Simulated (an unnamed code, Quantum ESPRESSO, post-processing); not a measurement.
# Calculated records

## Be chain with one bond drawn out by 0.6 Å: ballistic transmission

The cell holds 10 atoms: 10 Be. Cell: a = 7.500 Å, b = 7.500 Å, c = 22.100 Å, α = 90.0°, β = 90.0°, γ = 90.0°. Regions: left lead, 5 atoms (5 Be); right lead, 5 atoms (5 Be). Vacuum lies along a and b. The structure is stacked along c, and the current runs across the ab planes.

| Quantity | Value |
| --- | --- |
| method | plane-wave DFT, PBE, GBRV ultrasoft pseudopotentials (and 3 further levels or steps) |
| program | Quantum ESPRESSO 7.5, the unnamed code and post-processing |
| settings of one run | cutoff 34 Ry, smearing, Marzari-Vanderbilt smearing, smearing width 0.01 Ry, SCF threshold 1.00e-7 Ry, gbrv-pbe-1.5 potentials, 1×1×3 k-mesh, mpi ranks 2, pools 1, omp threads 1 |
| notes | The geometry is as built, not relaxed, and the leads are short. |
| conductance by pwcond, in doubt | 0 G₀ |
| conductance by the unnamed code | 0 G₀ |

pwcond (PBE, GBRV ultrasoft) gives 0 G₀ and the unnamed code (PAW) 0 G₀ a cell at the Fermi level; both codes find a gap in the lead at the Fermi level, so the value says nothing about the junction. No independent third code was run. In the second code the Fermi level lies in a gap of the lead, so a small shift of that gap decides the value.

Wall times in the study that this comes from, which may hold more runs than are used here (PBE, Be, 10 atoms), on shared hosts:

| program | run | k-mesh | cutoff | hardware | wall time |
| --- | --- | --- | --- | --- | --- |
| unnamed code | SCF and transmission | 1×1×4 | 420 eV | 2 threads of Arm Neoverse N1 | 50 s |

Each time is that of one step. Some steps read the files of earlier runs, which need not all be listed here.

[Hosts, paths, dates, database ids (printed as entryN), source tags and the programs' standing remarks are cut or masked in the printed files.]

[Maps of the electrostatic potential energy from the unnamed code leave out the sawtooth potential of an applied field or a dipole correction, so their vacuum need not be flat; planar profiles and work functions include it.]
